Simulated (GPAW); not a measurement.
```xyz
16
Lattice="9.000 0.000 0.000 0.000 9.000 0.000 0.000 0.000 33.750" Properties=species:S:1:pos:R:3 subject="The basis that the transmission of a Ru chain with a Pd atom on top of one atom needs" method="GPAW LCAO, PAW setups; Landauer transmission from Green's functions with principal layers (ASE), zero bias (and 1 further level or step)" program="GPAW 26.7.0" settings_of_one_run="DZP basis, PBE, grid spacing 0.2 Å, smearing width 0.1 eV, energies (-3, 3, 0.075) eV, broadening 0.0001 eV, 1×1×3 SCF mesh, 10 k-points along the leads, period 11.25 Å, temperature 77 K, bias (0.1, 0.2, 0.5, 1, 1.5, 2) V" cost="6 runs, 24 min in all on 1 thread of Arm Neoverse V1, shared host (the runs of this entry)" notes="The geometry was built from estimated bond lengths and not relaxed, so the numbers describe this model structure. The run had no spin polarisation, so a magnetic state, which chains and small molecules with open shells often have, wasn’t tested. The currents use the zero-bias T(E) throughout, which holds only while the bias is small against the distance to the nearest feature." conductance="5.51 G₀" transmission_at_the_fermi_level_mean_of_the_spins="5.51" thermopower="about 0 (under 1.5 μV/K)"
Ru    4.500    4.500    1.125
Ru    4.500    4.500    3.375
Ru    4.500    4.500    5.625
Ru    4.500    4.500    7.875
Ru    4.500    4.500   10.125
Ru    4.500    4.500   12.375
Ru    4.500    4.500   14.625
Ru    4.500    4.500   16.875
Pd    6.775    4.500   16.875
Ru    4.500    4.500   19.125
Ru    4.500    4.500   21.375
Ru    4.500    4.500   23.625
Ru    4.500    4.500   25.875
Ru    4.500    4.500   28.125
Ru    4.500    4.500   30.375
Ru    4.500    4.500   32.625
```

[Logs are printed without paths, hosts, clocks, repeated set-up lines and the standing remarks that a program may print on its own settings, such as how far it seeks lower states.]

[Hosts, paths, dates, database ids (printed as entryN), source tags and the programs' standing remarks are cut or masked in the printed files.]
